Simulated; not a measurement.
```
! title: ScGaB in the AlB2 type: phonon-mediated transition temperature
! method: DFT PBE, scalar-relativistic, plane waves, PAW; PAW set soft_1
! program: unnamed code
! settings of one run: cutoff 420 eV, 9×9×9 k-mesh, Methfessel-Paxton occupations, smearing width 0.2 eV, 12×12×12 scattering mesh, 3×3×3 q-mesh, PAW set soft 1
! cost: 9 runs, 18 min in all on 4 threads of Arm Neoverse V1, shared host (the runs of this entry)
! notes: The structure was built from a prototype and need not be the compound’s stable phase. The resistivity is not converged: the component that moves most changes by 71 % between the two finest meshes at 300 K. The structure is a hand-built model. By the run’s own test λ is not converged in the fine mesh: it moves by 10 % between the two finest. The run’s transport test calls it not converged in the mesh; ρ(300 K) moves by 71 % in the component that moves most. The compound is a prototype filled by a generator; whether it can be made, and whether it orders so, was not tested. μ* is a typed number, phonons are harmonic, and spin fluctuations are left out; [rest of the remark cut]
! meshes: q 3×3×3, k 9×9×9, scattering 12×12×12
! coupling constant λ: 0.491
! log mean phonon energy ħω_log: 21.5 meV
! Allen–Dynes Tc at μ* = 0.1: 2.88 K
! Allen–Dynes Tc at μ* = 0.13: 1.7 K
! anisotropic Eliashberg Tc at μ* = 0.1: 2.71 K
! anisotropic Eliashberg Tc at μ* = 0.13: 1.6 K
CELL_PARAMETERS angstrom
3.62956 0.00000 0.00000
-1.81478 3.14329 0.00000
0.00000 0.00000 3.72942
ATOMIC_POSITIONS crystal
Sc 0.00000 0.00000 0.00000
B 0.33333 0.66667 0.50000
Ga 0.66667 0.33333 0.50000
```

[Logs are printed without paths, hosts, clocks, repeated set-up lines and the standing remarks that a program may print on its own settings, such as how far it seeks lower states.]

[Hosts, paths, dates, database ids (printed as entryN), source tags and the programs' standing remarks are cut or masked in the printed files.]
